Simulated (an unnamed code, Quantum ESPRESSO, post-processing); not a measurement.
# 2H-MoSSe, 1 layer in an electric field, part 5 of 6

Aim: how 2H-MoSSe, 1 layer screens a field along its normal, and what the field does to its bands.

Quantum ESPRESSO 7.5; plane-wave DFT, LDA, GBRV ultrasoft pseudopotentials; geometry and cross-check by the unnamed code with PAW datasets.

So far. Step 11 (Self-consistent run: field -0.2 V/Å): The dipole goes from -0.0363 to -0.0904 e Å, 0.2705 e Å per V/Å. Step 12 (Potential by pp.x): The slope in the vacuum is -0.200 eV/Å for an applied -0.20 V/Å, as it should be.

### 13. Band structure: field -0.2 V/Å

f3.bands.in reads:

```
&control
  prefix = 'f3.bands'
  outdir = './out'
  pseudo_dir = './pseudo'
  calculation = 'bands'
  tefield = .true.
  dipfield = .true.
/
&system
  ibrav = 0
  nat = 3
  ntyp = 3
  ecutwfc = 40
  ecutrho = 200
  occupations = 'smearing'
  smearing = 'fd'
  degauss = 0.004
  edir = 3
  emaxpos = 0.97
  eopreg = 0.04
  eamp = -0.00388938
  nbnd = 19
/
&electrons
  conv_thr = 1e-07
  mixing_beta = 0.4
  electron_maxstep = 120
  mixing_mode = 'local-TF'
/
ATOMIC_SPECIES
  Se  78.9710  se_lda_v1.uspp.F.UPF
  Mo  95.9500  mo_lda_v1.uspp.F.UPF
  S   32.0600  s_lda_v1.4.uspp.F.UPF
CELL_PARAMETERS angstrom
  3.25131472857759 0.00000000000000 -0.00000000000000
  -1.62565736428879 2.81572115064670 0.00000000000000
  -0.00000000000000 -0.00000000000000 20.39307137820000
ATOMIC_POSITIONS crystal
  Se  0.333333333333 0.666666666667 0.421149316812
  Mo  0.000000000000 -0.000000000000 0.504701046526
  S   0.333333333333 0.666666666667 0.579636293161
K_POINTS crystal_b
4
  0.0000000000 0.0000000000 0.0000000000 14
  0.5000000000 0.0000000000 0.0000000000 14
  0.3333333333 0.3333333333 0.0000000000 14
  0.0000000000 0.0000000000 0.0000000000 1
```

Launch:

```sh
cp -r out/f3.save out/f3.bands.save
cp out/f3.xml out/f3.bands.xml
OMP_NUM_THREADS=1 mpirun -n 4 pw.x -nk 4 -in f3.bands.in > f3.bands.out
```

Numbers of over 12 decimals in the logs are rounded to 6 here.

The log of the run:

```text
[banner, memory and clock lines left out]
Program PWSCF v.7.5 starts
[citation notice left out]

[...]
bravais-lattice index     =            0
     lattice parameter (alat)  =       6.1441  a.u.
     unit-cell volume          =    1259.8763 (a.u.)^3
     number of atoms/cell      =            3
     number of atomic types    =            3
     number of electrons       =        26.00
     number of Kohn-Sham states=           19
     kinetic-energy cutoff     =      40.0000  Ry
     charge density cutoff     =     200.0000  Ry
     Exchange-correlation=  SLA  PZ   NOGX NOGC
                           (   1   1   0   0   0   0   0)

[...]
PseudoPot. # 1 for Se read from file:
     ./pseudo/se_lda_v1.uspp.F.UPF
     Pseudo is Ultrasoft + core correction, Zval =  6.0
     Generated by new atomic code, or converted to UPF format
     Using radial grid of  877 points,  6 beta functions with:
                l(1) =   0
                l(2) =   0
                l(3) =   1
                l(4) =   1
                l(5) =   2
                l(6) =   2
     Q(r) pseudized with  8 coefficients,  rinner =    1.300   1.300   1.300
                                                       1.300   1.300

     PseudoPot. # 2 for Mo read from file:
     ./pseudo/mo_lda_v1.uspp.F.UPF
     Pseudo is Ultrasoft + core correction, Zval = 14.0
     Generated by new atomic code, or converted to UPF format
     Using radial grid of  889 points,  6 beta functions with:
                l(1) =   0
                l(2) =   0
                l(3) =   1
                l(4) =   1
                l(5) =   2
                l(6) =   2
     Q(r) pseudized with  6 coefficients,  rinner =    1.000   1.000   1.000
                                                       1.000   1.000

     PseudoPot. # 3 for S  read from file:
     ./pseudo/s_lda_v1.4.uspp.F.UPF
     Pseudo is Ultrasoft + core correction, Zval =  6.0
     Generated by new atomic code, or converted to UPF format
     Using radial grid of  907 points,  6 beta functions with:
                l(1) =   0
                l(2) =   0
                l(3) =   1
                l(4) =   1
                l(5) =   2
                l(6) =   2
     Q(r) pseudized with  8 coefficients,  rinner =    1.300   1.300   1.300
                                                       1.300   1.300

     atomic species   valence    mass     pseudopotential
     Se                6.00    78.97100     Se( 1.00)
     Mo               14.00    95.95000     Mo( 1.00)
     S                 6.00    32.06000     S ( 1.00)

     No symmetry found

[...]
number of k points=    43  Fermi-Dirac smearing, width (Ry)=  0.0040
[...]
Dense  grid:    60107 G-vectors     FFT dimensions: (  27,  27, 180)

     Smooth grid:    43295 G-vectors     FFT dimensions: (  25,  25, 160)

     The potential is recalculated from file :
     ./out/f3.bands.save/charge-density

     negative rho (up, down):  3.112E-03 0.000E+00

     Adding external electric field

     Computed dipole along edir(3) :
        Dipole               -0.1708 Ry au,         -0.4342 Debye
        Dipole field         -0.0017 Ry au,

        E field amplitude [Ha a.u.]: -3.8894E-03
        Potential amp.       -0.1617 Ry
        Total length         36.9958 bohr

     Starting wfcs are   21 randomized atomic wfcs

     Band Structure Calculation
     Davidson diagonalization with overlap

     ethr =  3.85E-10,  avg # of iterations = 70.8

     End of band structure calculation

          k = 0.0000 0.0000 0.0000 (  5405 PWs)   bands (ev):

   -61.7484 -35.9468 -35.7527 -35.7527 -15.2413 -13.9119  -6.5079  -3.5092
    -3.5092  -2.9303  -2.2526  -2.2526  -1.0746   1.7400   1.7400   2.0728
     2.0728   3.7868   4.1394

          k = 0.0357 0.0206 0.0000 (  5393 PWs)   bands (ev):

   -61.7481 -35.9461 -35.7566 -35.7536 -15.2234 -13.9029  -6.4861  -3.5627
    -3.4942  -2.9793  -2.2792  -2.2218  -1.0796   1.6999   1.7663   1.9837
     2.0518   3.8189   4.1878

[...]
```

Band numbers count within the set of bands kept for display. Electronic bands along the path, in eV, zero at the highest filled level of the SCF mesh; v1 is the highest filled band, c1 the lowest empty one:

```
  point     v4     v3     v2     v1    c1    c2    c3    c4
      Γ  -1.86  -1.18  -1.18   0.00  2.81  2.81  3.15  3.15
halfway  -2.36  -1.42  -1.35  -0.63  1.93  2.34  2.78  3.74
      M  -2.94  -1.82  -0.72  -0.60  2.08  2.50  3.65  4.18
halfway  -3.01  -2.25  -1.82  -0.24  1.97  2.79  3.31  4.13
      K  -3.39  -2.85  -2.04   0.00  1.56  2.82  3.32  4.59
halfway  -2.99  -1.76  -1.10  -0.58  1.73  2.31  2.58  4.02
      Γ  -1.86  -1.18  -1.18   0.00  2.81  2.81  3.15  3.15
```

Upper empty bands that drop with the field can be states of the vacuum, held by the sawtooth; they depend on the cell's width.

Along this path the valence top lies at Γ and the conduction bottom at K. The valence levels at Γ and K lie only 0.00 eV apart, so strain, functional or spin-orbit coupling can change their order; in real monolayers of this family spin-orbit coupling lifts K.

### 14. Valence density

The density shows how far the electrons spill into the vacuum.

f0.rho.in reads:

```
&inputpp
  prefix = 'f0'
  outdir = './out'
  filplot = 'f0.rho.dat'
  plot_num = 0
/
```

Launch:

```sh
OMP_NUM_THREADS=1 mpirun -n 4 pp.x -in f0.rho.in > f0.rho.out
```

The log of the run:

```text
[banner, memory and clock lines left out]
Program POST-PROC v.7.5 starts

          URL

     ./out/f0.save/

     IMPORTANT: XC functional enforced from input :
     Exchange-correlation= PZ
                           (   1   1   0   0   0   0   0)
     Any further DFT definition will be discarded
     Please, verify this is what you really want

     negative rho (up, down):  3.114E-03 0.000E+00

     Adding external electric field

     Computed dipole along edir(3) :
        Dipole               -0.0686 Ry au,         -0.1743 Debye
        Dipole field         -0.0007 Ry au,

        Potential amp.        0.0506 Ry
        Total length         36.9958 bohr

     Calling punch_plot, plot_num =   0
     Writing data to file  f0.rho.dat
     Message from routine chdens:
     namelist plot not found or invalid, exiting
```

Numbers from this step:

```
electrons by integration : 26.00 e
```

Mean over planes. Valence density, planar mean against z:

```
z (Å)  valence density, planar mean (e/Å³)
  5.0                               5.8e-5
  5.5                               2.6e-4
  6.0                              0.00117
  6.5                              0.00536
  7.0                               0.0243
  7.5                                0.104
  8.0                                0.291
  8.5                                0.383
  9.0                                0.402
  9.5                                0.465
 10.0                                 1.09
 10.5                                 1.14
 11.0                                0.573
 11.5                                0.471
 12.0                                0.399
 12.5                                0.252
 13.0                               0.0671
 13.5                               0.0139
 14.0                              0.00284
 14.5                               5.8e-4
 15.0                               1.3e-4
 15.5                               3.3e-5
```

Valence density in the ca plane at fractional y = 0.667, with atoms of Se and S within 0.2 Å of it. It is the smooth field of the valence electrons, not physical close to the nuclei.

Ten steps, logarithmic in the rise over the least value, from '0' (0.0 e/Å³) to '9' (1.3 e/Å³), each cell a mean:
```
00000000000123456667887665432100000000000000
00000000000123456667887665432100000000000000
00000000000235677777777777653100000000000000
00000000001257888887678999874210000000000000
00000000001368899887678989985310000000000000
00000000001368899887678999985310000000000000
00000000001357888887678999875210000000000000
00000000001235778777777787653100000000000000
```
Columns run along c (16.0 Å, from fractional 0.15 to 0.93 of the cell), rows up along a (3.3 Å). Atoms in or near the plane, at fractional coordinates: Se at (0.42, 0.33), S at (0.58, 0.33).

The density integrates to 26.000 electrons, as the 26 of the input ask.

### 15. Valence density

f2.rho.in reads:

```
&inputpp
  prefix = 'f2'
  outdir = './out'
  filplot = 'f2.rho.dat'
  plot_num = 0
/
```

Launch:

```sh
OMP_NUM_THREADS=1 mpirun -n 4 pp.x -in f2.rho.in > f2.rho.out
```

### 16. Charge moved by a field of 0.2 V/Å

Numbers from this step:

```
largest charge moved across a plane : 0.001110 e/Å²
dipole step                         : -1.069 eV
```

The planar mean by z:

```
z (Å)  planar mean (e/Å³)
  2.5              5.1e-8
  3.0              1.5e-7
  3.5              4.3e-7
  4.0              1.3e-6
  4.5              3.7e-6
  5.0              1.1e-5
  5.5              3.3e-5
  6.0              9.1e-5
  6.5              2.3e-4
  7.0              4.9e-4
  7.5              7.0e-4
  8.0              3.7e-4
  8.5              1.9e-4
  9.0              1.3e-4
  9.5             -1.3e-4
 10.0             -3.9e-5
 10.5              5.0e-5
 11.0              5.5e-5
 11.5             -1.6e-4
 12.0             -2.0e-4
 12.5             -5.9e-4
 13.0             -6.5e-4
 13.5             -3.5e-4
 14.0             -1.4e-4
 14.5             -4.8e-5
 15.0             -1.6e-5
 15.5             -4.8e-6
 16.0             -1.5e-6
 16.5             -4.8e-7
 17.0             -1.5e-7
 17.5             -4.7e-8
```

Running integral, electrons below z against z:

```
z (Å)  running integral, electrons below z (e/Å²)
  3.0                                      7.9e-8
  3.5                                      2.3e-7
  4.0                                      6.6e-7
  4.5                                      1.9e-6
  5.0                                      5.7e-6
  5.5                                      1.7e-5
  6.0                                      4.9e-5
  6.5                                      1.3e-4
  7.0                                      3.2e-4
  7.5                                      6.4e-4
  8.0                                      9.1e-4
  8.5                                     0.00102
  9.0                                     0.00110
  9.5                                     0.00108
 10.0                                     0.00103
 10.5                                     0.00105
 11.0                                     0.00108
 11.5                                     0.00104
 12.0                                      9.5e-4
 12.5                                      7.4e-4
 13.0                                      4.0e-4
 13.5                                      1.6e-4
 14.0                                      5.7e-5
 14.5                                      1.8e-5
 15.0                                      5.8e-6
 15.5                                      1.8e-6
 16.0                                      5.7e-7
 16.5                                      1.8e-7
 17.0                                      5.5e-8
```

### 17. Polarisability from the dipole between 0 and 0.1 V/A

Numbers from this step:

- change of slope in the vacuum: 0.10000 eV/Å
- polarisability a cell: 3.888 Å³
- sheet polarisability 4πα/A: 5.337 Å

The change of the potential energy, second field less first by z:

z (Å), change of the potential energy, second field less first (eV) and a bar from the least value:
```
      0.0     -0.369 #######
      0.5     -0.695 
      1.0     -0.645 #
      1.5     -0.595 ##
      2.0     -0.545 ###
      2.5     -0.495 ####
      3.0     -0.445 #####
      3.5     -0.395 #######
      4.0     -0.345 ########
      4.5     -0.295 #########
      5.0     -0.245 ##########
      5.5     -0.196 ###########
      6.0     -0.147 ############
      6.5     -0.100 #############
      7.0     -0.059 ##############
      7.5     -0.028 ###############
      8.0     -0.013 ###############
      8.5     -0.006 ###############
      9.0     -0.004 ###############
      9.5     -0.004 ###############
     10.0     -0.001 ###############
     10.5      0.002 ###############
     11.0      0.004 ###############
     11.5      0.005 ###############
     12.0      0.010 ###############
     12.5      0.020 ################
     13.0      0.043 ################
     13.5      0.079 #################
     14.0      0.124 ##################
     14.5      0.172 ###################
     15.0      0.222 ####################
     15.5      0.271 #####################
     16.0      0.321 ######################
     16.5      0.371 #######################
     17.0      0.421 #########################
     17.5      0.471 ##########################
     18.0      0.521 ###########################
     18.5      0.571 ############################
     19.0      0.621 #############################
     19.5      0.671 ##############################
     20.0      0.318 ######################
```

### 18. Dipole against field

Dipole along the normal, dipole moment against applied field:

```
applied field (V/Å)  dipole along the normal, dipole moment (e·Å)
             -0.200                                       -0.0904
              0.000                                       -0.0363
              0.100                                      -0.00929
              0.200                                        0.0178
```

### 19. Cross-check with the unnamed code: field 0.1 V/Å

As a check, the same structure is run in the unnamed code.

Level of this step: plane-wave DFT, PBE, unnamed-code PAW (unnamed code).

input.yaml reads:

```yaml
crystal:
  lattice:
    - [3.2513147286, 0.0, 0.0]
    - [-1.6256573643, 2.8157211506, 0.0]
    - [0.0, 0.0, 20.3930713782]
  atoms:
    - { symbol: Se, position: [0.3333333333, 0.6666666667, 0.4211493168] }
    - { symbol: Mo, position: [0.0, 0.0, 0.5047010465] }
    - { symbol: S, position: [0.3333333333, 0.6666666667, 0.5796362932] }
kpoints:
  mp_grid: { grid: [12, 12, 1] }
hamiltonian:
  xc: pbe
scf:
  occupations: { method: fermi_dirac, width: 0.054 }
  convergence: { dr2_threshold: 1.0e-09 }
efield:
  axis: 3
  dipole_correction: true
  ramp_position: 0.97
  ramp_width: 0.04
  amplitude: 0.1
output:
  write_potential: true
  write_density: true
  volumetric_format: npy
```

Launch:

```sh
dft run input.yaml --threads 4 --pin off --max-ram 8192MiB --backend cpu --events-out ev --progress --plain --runs-dir out
```

The log of the run:

```text
[...]
Crystal: 3 atoms, lattice volume = 186.694 Å³
Basis set: ecut = 420 eV, 3705 PW (Γ)
Bands: 22, of which v1, the nominal top of the filled ones, is band 18 counted from 1 (17 counted from 0)
Symmetry: 6 space group operations
[...]
k-points: 19 of 144 (time reversal used)
[...]
SCF iter   1: F=—  HF=-11330.778895 eV  |F-HF|=—  |Δ(HF+E_count)|=         —  Δρ=4.45e-2  dr2=5.81e0  ethr=3.10e-3  p=0.028 e·Å  D=2.74e-2 V/Å  ΔV_dip=-0.56 eV  dr2_dipole=4.65e-2  V_vac-E_F(+/−)=5.71/4.40 eV  ⟨swp⟩=9.6  Hψ=2427  notcnv=0
[...]
SCF iter  11: F=-11329.491864 eV  HF=-11329.491864 eV  |F-HF|=6.10e-9  |Δ(HF+E_count)|=   3.54e-8  Δρ=7.71e-7  dr2=4.32e-10  ethr=2.78e-12  p=-0.011 e·Å  D=-1.11e-2 V/Å  ΔV_dip=0.23 eV  dr2_dipole=1.17e-11  V_vac-E_F(+/−)=5.85/3.75 eV  ⟨swp⟩=3.0  Hψ=1644  notcnv=0
SCF 1 converged in 11 iterations: F = -11329.491864 eV  dr2 = 4.32e-10
[...]
WARN: The output density's exchange-correlation potential varies sharply where the density is thin. Do not read a vacuum level from v_tot or v_xc, or from such a field of the output density. On a cell that repeats whose density bears no net charge and no dipole along the vacuum's axis use v_es (v_loc + v_h of the components); under efield.dipole_correction with no amplitude use v_es + v_field, which holds any externa [...]
SCF converged after 11 iterations
Free energy (F): -11329.491864 eV
[...]
Internal energy: -11329.491864 eV  (E = F + TS)
E sigma→0 (E₀):  -11329.491864 eV
Entropy (-TS):   -0.000000 eV (-0.000 meV/atom)
Fermi energy:    0.318915 eV
Dipole field:    D = -0.011143 V/Å  (p = -0.011496 e·Å, saw-weighted, corrected)
Work function:   not extracted (applied field tilts the vacuum); planar V_es + V_field profile in the machine report
[...]
--- Band table (eV; the first three rows and the last of 19) ---
  k-point 0: bands = [... 14 lower, -2.3799, -1.6843, -1.6843, -0.4778, 2.3182, 2.3182, 2.6339, 2.6339]
  k-point 1: bands = [... 14 lower, -2.6019, -1.8176, -1.5914, -0.5145, 2.1308, 2.2655, 2.4089, 2.5691]
  k-point 2: bands = [... 14 lower, -2.7231, -2.0466, -1.6208, -0.7198, 1.6270, 2.0799, 2.1579, 2.8693]
  k-point 18: bands = [... 14 lower, -3.9338, -3.3555, -2.5735, -0.4979, 1.0690, 2.3515, 2.8105, 4.0990]
```

It took 2.7 s on 4 threads; peak memory 0.45 GiB; 9.7 s of CPU time.

Read from the output:

* free energy: -11329.4919 eV
* Fermi energy: 0.3189 eV
* gap by band count: 1.547 eV
* dipole along the normal: -0.01150 e·Å

At 0.1 V/Å the unnamed code's dipole is -0.0115 e Å against -0.0093 from pw.x, under another functional.

### 20. The same in the unnamed code: field -0.1 V/Å

input.yaml, as its differences from the input of step 19:

```diff
@@ -21,3 +21,3 @@
   ramp_width: 0.04
-  amplitude: 0.1
+  amplitude: -0.1
 output:
```

The log of the run:

```text
[...]
Crystal: 3 atoms, lattice volume = 186.694 Å³
Basis set: ecut = 420 eV, 3705 PW (Γ)
Bands: 22, of which v1, the nominal top of the filled ones, is band 18 counted from 1 (17 counted from 0)
Symmetry: 6 space group operations
[...]
k-points: 19 of 144 (time reversal used)
[...]
--- Band table (eV; the first three rows and the last of 19) ---
  k-point 0: bands = [... 14 lower, -2.3864, -1.7027, -1.7027, -0.5130, 2.2909, 2.2909, 2.6211, 2.6211]
  k-point 1: bands = [... 14 lower, -2.6151, -1.8351, -1.6023, -0.5503, 2.1128, 2.2443, 2.3784, 2.5594]
  k-point 2: bands = [... 14 lower, -2.7509, -2.0612, -1.6272, -0.7541, 1.6219, 2.0443, 2.1369, 2.8500]
  k-point 18: bands = [... 14 lower, -3.9542, -3.3798, -2.5964, -0.5166, 1.0493, 2.3318, 2.7927, 4.0810]
[key lines of the parts left out:]
SCF converged after 12 iterations
Free energy (F): -11329.499561 eV
Fermi energy:    0.294675 eV
Dipole field:    D = -0.063450 V/Å  (p = -0.065464 e·Å, saw-weighted, corrected)
```

It took 2.8 s on 4 threads; peak memory 0.45 GiB.

Numbers from this step:

- free energy: -11329.4996 eV
- Fermi energy: 0.2947 eV
- gap by band count: 1.562 eV
- dipole along the normal: -0.06546 e·Å

### 21. Dipole against field, the unnamed code

Table of dipole along the normal, dipole moment by applied field:

```
applied field (V/Å)  dipole along the normal, dipole moment (e·Å)
            -0.1000                                       -0.0655
             0.0000                                       -0.0385
             0.1000                                       -0.0115
```

(Continued in part 6 of 6.)

[Logs are printed without paths, hosts, clocks, repeated set-up lines and the standing remarks that a program may print on its own settings, such as how far it seeks lower states.]

[Hosts, paths, dates, database ids (printed as entryN), source tags and the programs' standing remarks are cut or masked in the printed files.]

[Maps of the electrostatic potential energy from the unnamed code leave out the sawtooth potential of an applied field or a dipole correction, so their vacuum need not be flat; planar profiles and work functions include it.]
